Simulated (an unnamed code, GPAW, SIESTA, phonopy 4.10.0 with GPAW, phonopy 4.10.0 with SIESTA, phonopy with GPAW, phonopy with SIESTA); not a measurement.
**Y3Zr (Pm-3m): frozen phonons in the unit cell**

Is this structure of Y3Zr (Pm-3m) stable at the zone centre, and do the programs agree?

Calculated with GPAW 26.7.0; DFT LDA, scalar-relativistic, plane waves, GPAW PAW setups (first level).

This is a report of a sequence of runs, with most program output left out.

The structure was built from a prototype and need not be the compound's stable phase.

### 1. The starting structure

It takes space group Pm-3m (No. 221, cubic). The conventional cell has a = 4.897 Å, b = 4.897 Å, c = 4.897 Å, α = 90.00°, β = 90.00°, γ = 90.00°. Zr has 12 Y at 3.46 Å nearest. Nearest to Y lie 4 Zr at 3.46 Å and 8 Y at 3.46 Å. Farther neighbours are not listed.

Coordinates:

```cif
data_structure
_symmetry_space_group_name_H-M 'P 1'
_symmetry_Int_Tables_number 1
_cell_length_a 4.8967
_cell_length_b 4.8967
_cell_length_c 4.8967
_cell_angle_alpha 90.000
_cell_angle_beta 90.000
_cell_angle_gamma 90.000
_cell_volume 117.41
loop_
_atom_site_label
_atom_site_type_symbol
_atom_site_fract_x
_atom_site_fract_y
_atom_site_fract_z
_atom_site_occupancy
Zr1 Zr 0.00000 0.00000 0.00000 1
Y2 Y 0.00000 0.50000 0.50000 1
Y3 Y 0.50000 0.00000 0.50000 1
Y4 Y 0.50000 0.50000 0.00000 1
```

### 2. A first look

A cheap run with smearing and empty bands tells whether the crystal has a gap, which sets the smearing width and the k meshes later on.

This step: DFT LDA, scalar-relativistic, plane waves, PAW (unnamed code).

input.yaml

```yaml
crystal:
  lattice:
    - [4.89665188, 0.0, 0.0]
    - [0.0, 4.89665188, 0.0]
    - [0.0, 0.0, 4.89665188]
  atoms:
    - { symbol: Zr, position: [0.0, 0.0, 0.0] }
    - { symbol: "Y", position: [0.0, 0.5, 0.5] }
    - { symbol: "Y", position: [0.5, 0.0, 0.5] }
    - { symbol: "Y", position: [0.5, 0.5, 0.0] }
kpoints:
  mp_grid: { grid: [4, 4, 4] }
hamiltonian:
  xc: lda
scf:
  occupations: { method: gaussian, width: 0.1 }
output:
  forces: true
  stress: true
  eigenvalues: true
```

Launch:

```bash
> dft run input.yaml --threads 2 --pin off --max-ram 5120MiB --backend cpu --events-out ev --progress --plain --runs-dir out
```

Wall time 1 s (2 threads of Arm Neoverse V2, shared host); peak memory 0.35 GiB; 1.9 s of CPU time.

Numbers from this step:

```
pressure          : -4.298 GPa
volume per atom   : 29.35 Å³
gap on the k-mesh : 0 eV
```

No gap opens on this mesh, so smearing is kept; the start stands at -4.3 GPa.

### 3. The level's own cell, GPAW LDA

A level has its own equilibrium cell, which is sought here; levels that aren't relaxed below take the first one's cell. Plane waves don't move with the atoms and converge with the cutoff; the PAW setups add fixed atomic parts.

This step: DFT LDA, scalar-relativistic, plane waves, GPAW PAW setups (GPAW 26.7.0).

relax.py

```python
import os
import numpy as np
from ase.io import read, write
from gpaw import GPAW, PW, FermiDirac
from ase.constraints import FixSymmetry
from ase.optimize import BFGS
from ase.filters import FrechetCellFilter

def calculator(label):
    return GPAW(mode=PW(500), xc='LDA', kpts={'size': (8, 8, 8), 'gamma': True}, occupations=FermiDirac(0.1),
                convergence={'forces': 1e-4, 'density': 1e-7}, maxiter=200, txt=label + '.txt')

atoms = read('POSCAR')
atoms.set_constraint(FixSymmetry(atoms, symprec=1e-3))
atoms.calc = calculator('relax')
opt = BFGS(FrechetCellFilter(atoms), trajectory='relax.traj')
if not opt.run(fmax=0.002, steps=80):
    raise RuntimeError('relaxation not converged')
print('cell', atoms.cell.cellpar().round(4), 'volume per atom', round(atoms.get_volume() / len(atoms), 4))
```

POSCAR

```
Zr Y 
 1.0000000000000000
     4.8966518800000003    0.0000000000000000    0.0000000000000000
     0.0000000000000000    4.8966518800000003    0.0000000000000000
     0.0000000000000000    0.0000000000000000    4.8966518800000003
 Zr  Y  
   1   3
Direct
  0.0000000000000000  0.0000000000000000  0.0000000000000000
  0.0000000000000000  0.5000000000000000  0.5000000000000000
  0.5000000000000000  0.0000000000000000  0.5000000000000000
  0.5000000000000000  0.5000000000000000  0.0000000000000000
```

Launch:

```bash
> mpirun -n 2 gpaw python relax.py
```

Relaxation path:

| step | energy less that of the first step (eV) | volume (Å³) |
| --- | --- | --- |
| 1 | 0.0000 | 117.41 |
| 2 | -0.0251 | 116.40 |
| 3 | -0.1334 | 106.49 |
| 4 | -0.1349 | 107.08 |
| 5 | -0.1348 | 107.05 |

| conventional cell, symmetrised | before | after | change |
| --- | --- | --- | --- |
| a (Å) | 4.897 | 4.748 | -3.0 % |
| b (Å) | 4.897 | 4.748 | -3.0 % |
| c (Å) | 4.897 | 4.748 | -3.0 % |
| volume (Å³/atom) | 29.35 | 26.76 | -8.8 % |

The relaxed structure:

```xyz
4
Lattice="4.7481 0.0000 0.0000 0.0000 4.7481 0.0000 0.0000 0.0000 4.7481" Properties=species:S:1:pos:R:3 pbc="T T T"
Zr    0.0000    0.0000    0.0000
Y     0.0000    2.3741    2.3741
Y     2.3741    0.0000    2.3741
Y     2.3741    2.3741    0.0000
```

Numbers from this step:

```yaml
volume_per_atom: 26.76 Å³
```

The free energy falls by 33.7 meV an atom, and the optimiser's largest gradient, the cell's included, ends at 1.4e-5 eV/Å.

### 4. Displaced cells, GPAW LDA (own cell)

At the zone centre all cells move alike, so single atoms of the unit cell are moved, by 0.02 Å along the few directions that symmetry leaves unlike.

forces.py

```python
import os
import numpy as np
from ase.io import read, write
from gpaw import GPAW, PW, FermiDirac
from glob import glob
from ase.parallel import parprint, world

def calculator(label):
    return GPAW(mode=PW(500), xc='LDA', kpts={'size': (8, 8, 8), 'gamma': True}, occupations=FermiDirac(0.1),
                convergence={'forces': 1e-4, 'density': 1e-7}, maxiter=200, txt=label + '.txt')

forces = []
for name in sorted(glob('POSCAR-*')):
    atoms = read(name, format='vasp')
    atoms.calc = calculator(name.replace('POSCAR', 'disp'))
    forces.append(atoms.get_forces())
    parprint(name, 'energy', round(atoms.get_potential_energy(), 6), 'eV  largest force', round(float(abs(forces[-1]).max()), 5), 'eV/A', flush=True)
if world.rank == 0:
    np.save('forces.npy', np.array(forces))
```

POSCAR

```
Zr Y 
 1.0000000000000000
     4.7481493000000006    0.0000000000000000    0.0000000000000000
     0.0000000000000000    4.7481493000000006    0.0000000000000000
     0.0000000000000000    0.0000000000000000    4.7481493000000006
 Zr  Y  
   1   3
Direct
  0.0000000000000000  0.0000000000000000  0.0000000000000000
  0.0000000000000000  0.5000000000000000  0.5000000000000000
  0.5000000000000000  0.0000000000000000  0.5000000000000000
  0.5000000000000000  0.5000000000000000  0.0000000000000000
```

displace.py

```python
import phonopy
from phonopy.interface.calculator import read_crystal_structure, write_supercells_with_displacements

cell, info = read_crystal_structure('POSCAR', interface_mode='vasp')
ph = phonopy.Phonopy(cell, supercell_matrix=[1, 1, 1], primitive_matrix='P')
ph.generate_displacements(distance=0.02)
write_supercells_with_displacements('vasp', ph.supercell, ph.supercells_with_displacements)
ph.save('phonopy_disp.yaml')
print(len(ph.supercells_with_displacements), 'displaced supercells of', len(ph.supercell), 'atoms')
```

Launch:

```bash
> python displace.py
> mpirun -n 2 gpaw python forces.py
```

The largest force component is 0.079 eV/Å.

### 5. Force constants by phonopy, GPAW LDA (own cell)

Forces over shifts give the constants, symmetry fills in the rest, and the drift of the forces is removed so that the acoustic modes vanish at Γ.

phonons.py

```python
import numpy as np
import phonopy

ph = phonopy.load('phonopy_disp.yaml', produce_fc=False, is_nac=False)
f = np.load('forces.npy')
ph.forces = f - f.mean(axis=1, keepdims=True)
ph.produce_force_constants()
ph.symmetrize_force_constants()
ph.run_qpoints([[0, 0, 0]])
print('THz', np.round(ph.qpoints.frequencies[0], 3))
ph.set_irreps([0, 0, 0], degeneracy_tolerance=0.05)
ph.show_irreps()
```

Launch:

```bash
> python phonons.py
```

Numbers from this step:

* highest optical zone-centre mode (no LO-TO term): 151.5 cm⁻¹
* lowest optical zone-centre mode: 118.1 cm⁻¹

No LO-TO term; unit eigenvectors of the mass-weighted matrix. The modes at Γ (shares of kinetic energy by element, %):

| mode | frequency (cm⁻¹) | symmetry | Zr % | Y % |
| --- | --- | --- | --- | --- |
| 1 | 0.0 | T1u | 25 | 75 |
| 2 | 0.0 | T1u | 25 | 75 |
| 3 | 0.0 | T1u | 25 | 75 |
| 4 | 118.1 | T1u | 61 | 39 |
| 5 | 118.1 | T1u | 61 | 39 |
| 6 | 118.1 | T1u | 61 | 39 |
| 7 | 133.3 | T2u | 0 | 100 |
| 8 | 133.3 | T2u | 0 | 100 |
| 9 | 133.3 | T2u | 0 | 100 |
| 10 | 151.5 | T1u | 13 | 87 |
| 11 | 151.5 | T1u | 13 | 87 |
| 12 | 151.5 | T1u | 13 | 87 |

Displacements in mode 6 (118.1 cm⁻¹), the largest set to 1:
```
Zr1  1.00 -0.17  0.51
Y2   0.10  0.10 -0.29
Y3  -0.56 -0.02 -0.29
Y4  -0.56  0.10  0.05
```

Displacements in mode 11 (151.5 cm⁻¹), the largest set to 1:
```
Zr1 -0.42  0.02  0.02
Y2   1.00  0.01  0.01
Y3  -0.29 -0.04  0.01
Y4  -0.29  0.01 -0.04
```

The lowest optical mode at Γ lies at 118 cm⁻¹.

### 6. Forces on displaced atoms, SIESTA LDA DZP

Strictly confined atomic orbitals (DZP) keep the basis small; forces then carry an error of the basis and a ripple from the real-space grid.

This step: DFT LDA, numerical atomic orbitals (DZP), PseudoDojo norm-conserving pseudopotentials converted to PSML (SIESTA 5.4.2).

forces.py

```python
import os
import numpy as np
from ase.io import read, write
from ase.units import Rydberg
from ase.calculators.siesta import Siesta
from ase.calculators.siesta.parameters import Species
from glob import glob

def calculator(label):
    return Siesta(label='siesta', directory=label, command='mpirun -n 2 siesta < PREFIX.fdf > PREFIX.out', xc='PW92', basis_set='DZP',
                  energy_shift=0.002 * Rydberg, mesh_cutoff=300 * Rydberg, spin='non-polarized', pseudo_path=os.path.abspath('pseudo'), symlink_pseudos=True,
                  species=[Species(symbol=e, basis_set='DZP', pseudopotential=e + '.psml') for e in ['Zr', 'Y']],
                  fdf_arguments={'kgrid.MonkhorstPack': ['8 0 0 0.0', '0 8 0 0.0', '0 0 8 0.0'], 'SCF.DM.Tolerance': 1e-6, 'MaxSCFIterations': 200, 'SCF.MustConverge': True,
                                 'ElectronicTemperature': '0.1 eV', 'SCF.Mixer.Weight': 0.2, 'SCF.Mixer.History': 8, 'Diag.ParallelOverK': True})

forces = []
for name in sorted(glob('POSCAR-*')):
    atoms = read(name, format='vasp')
    atoms.calc = calculator(name.replace('POSCAR', 'disp'))
    forces.append(atoms.get_forces())
    print(name, 'energy', round(atoms.get_potential_energy(), 6), 'eV  largest force', round(float(abs(forces[-1]).max()), 5), 'eV/A', flush=True)
np.save('forces.npy', np.array(forces))
```

POSCAR is that of step 4.

displace.py is that of step 4.

Launch:

```bash
> python displace.py
> python forces.py
```

The largest force component is 0.086 eV/Å.

### 7. From forces to phonons, SIESTA LDA DZP

phonons.py is that of step 5.

Launch:

```bash
> python phonons.py
```

Numbers from this step:

* highest optical zone-centre mode (no LO-TO term): 156.8 cm⁻¹
* lowest optical zone-centre mode: 125.5 cm⁻¹

No LO-TO term; unit eigenvectors of the mass-weighted matrix. The modes at Γ (shares of kinetic energy by element, %):

| mode | frequency (cm⁻¹) | symmetry | Zr % | Y % |
| --- | --- | --- | --- | --- |
| 1 | 0.0 | T1u | 25 | 75 |
| 2 | 0.0 | T1u | 25 | 75 |
| 3 | 0.0 | T1u | 25 | 75 |
| 4 | 125.5 | T1u | 65 | 35 |
| 5 | 125.5 | T1u | 65 | 35 |
| 6 | 125.5 | T1u | 65 | 35 |
| 7 | 136.3 | T2u | 0 | 100 |
| 8 | 136.3 | T2u | 0 | 100 |
| 9 | 136.3 | T2u | 0 | 100 |
| 10 | 156.8 | T1u | 9 | 91 |
| 11 | 156.8 | T1u | 9 | 91 |
| 12 | 156.8 | T1u | 9 | 91 |

The highest optical mode goes from 151 cm⁻¹ in the first level to 157 cm⁻¹ in the same cell.

### 8. The two compared: GPAW LDA 500 (own cell) and SIESTA LDA DZP

Both runs label their modes, so like is set beside like.

Numbers from this step:

```
root-mean-square difference : 5.53 cm⁻¹
largest difference          : 7.4 cm⁻¹
```

Optical modes, paired by symmetry label. Frequencies side by side, by row:

| q (reciprocal lattice) | mode | GPAW LDA 500 (own cell) (cm⁻¹) | SIESTA LDA DZP (cm⁻¹) |
| --- | --- | --- | --- |
| 0 0 0 | 4 | 118.1 | 125.5 |
| 0 0 0 | 5 | 118.1 | 125.5 |
| 0 0 0 | 6 | 118.1 | 125.5 |
| 0 0 0 | 7 | 133.3 | 136.3 |
| 0 0 0 | 8 | 133.3 | 136.3 |
| 0 0 0 | 9 | 133.3 | 136.3 |
| 0 0 0 | 10 | 151.5 | 156.8 |
| 0 0 0 | 11 | 151.5 | 156.8 |
| 0 0 0 | 12 | 151.5 | 156.8 |

The largest difference on the solved modes is 7.4 cm⁻¹, 4.9 % of the first level's highest frequency, on a mode that goes from 118 to 126 cm⁻¹.

### 9. Displaced cells, GPAW LDA dzp

Atomic orbitals (dzp) on a grid make a smaller and less complete basis than plane waves.

This step: DFT LDA, scalar-relativistic, numerical atomic orbitals (dzp), GPAW PAW setups (GPAW 26.7.0).

forces.py

```python
import os
import numpy as np
from ase.io import read, write
from gpaw import GPAW, FermiDirac
from glob import glob
from ase.parallel import parprint, world

def calculator(label):
    return GPAW(mode='lcao', basis='dzp', h=0.15, xc='LDA', kpts={'size': (8, 8, 8), 'gamma': True},
                occupations=FermiDirac(0.1), convergence={'density': 1e-7}, maxiter=200, txt=label + '.txt')

forces = []
for name in sorted(glob('POSCAR-*')):
    atoms = read(name, format='vasp')
    atoms.calc = calculator(name.replace('POSCAR', 'disp'))
    forces.append(atoms.get_forces())
    parprint(name, 'energy', round(atoms.get_potential_energy(), 6), 'eV  largest force', round(float(abs(forces[-1]).max()), 5), 'eV/A', flush=True)
if world.rank == 0:
    np.save('forces.npy', np.array(forces))
```

POSCAR is that of step 6.

displace.py is that of step 6.

Launch:

```bash
> python displace.py
> mpirun -n 2 gpaw python forces.py
```

The run was cut off at its time limit.

The time allotted to this level ran out, so this level gives no phonons.

### 10. The ladder

Results are set side by side.

Optical modes at the zone centre, no LO-TO term. Levels:

| level | volume (Å³/atom) | highest (cm⁻¹) | median (cm⁻¹) | lowest optical (cm⁻¹) | imaginary modes |
| --- | --- | --- | --- | --- | --- |
| GPAW LDA 500 (own cell) | 26.76 | 151.5 | 133.3 | 118.1 | 0 |
| SIESTA LDA DZP | 26.76 | 156.8 | 136.3 | 125.5 | 0 |

The highest mode spans 151.5 to 156.8 cm⁻¹ over the rows.

### 11. Results

```json
{"space group after relaxation": "Pm-3m", "highest and lowest optical mode, GPAW LDA 500 (own cell)": "152 and 118 cm⁻¹", "highest and lowest optical mode, SIESTA LDA DZP": "157 and 126 cm⁻¹", "highest optical zone-centre mode (no LO-TO term) (first level)": "151.5 cm⁻¹"}
```

With GPAW LDA the optical modes of Y3Zr at the zone centre run from 118 to 151 cm⁻¹, so it is stable at Γ. In the first level's cell, SIESTA LDA DZP misses GPAW LDA 500 by 3.7 % of its highest frequency (root mean square). No phonons were obtained from GPAW LDA dzp. No row of the table has an imaginary mode at the zone centre; other wavevectors were not solved. These are harmonic frequencies at zero temperature: anharmonic shifts and linewidths and thermal expansion are left out. In a metal the frequencies hang on the k mesh and the smearing, most of all near Kohn anomalies. The runs are without spin polarisation, although the cell has an odd electron count or an open d or f shell, so a magnetic state was not tested. The structure is a hypothetical one, built on a prototype. The electrons are smeared by 0.1 eV in the forces, which acts like an electron temperature; in a metal or semimetal, modes can move by several per cent with it and with the k mesh.

[Host names and launcher messages were left out of these logs when they were recorded.]

[Logs are printed without paths, hosts, clocks, repeated set-up lines and the standing remarks that a program may print on its own settings, such as how far it seeks lower states.]

[Hosts, paths, dates, database ids (printed as entryN), source tags and the programs' standing remarks are cut or masked in the printed files.]
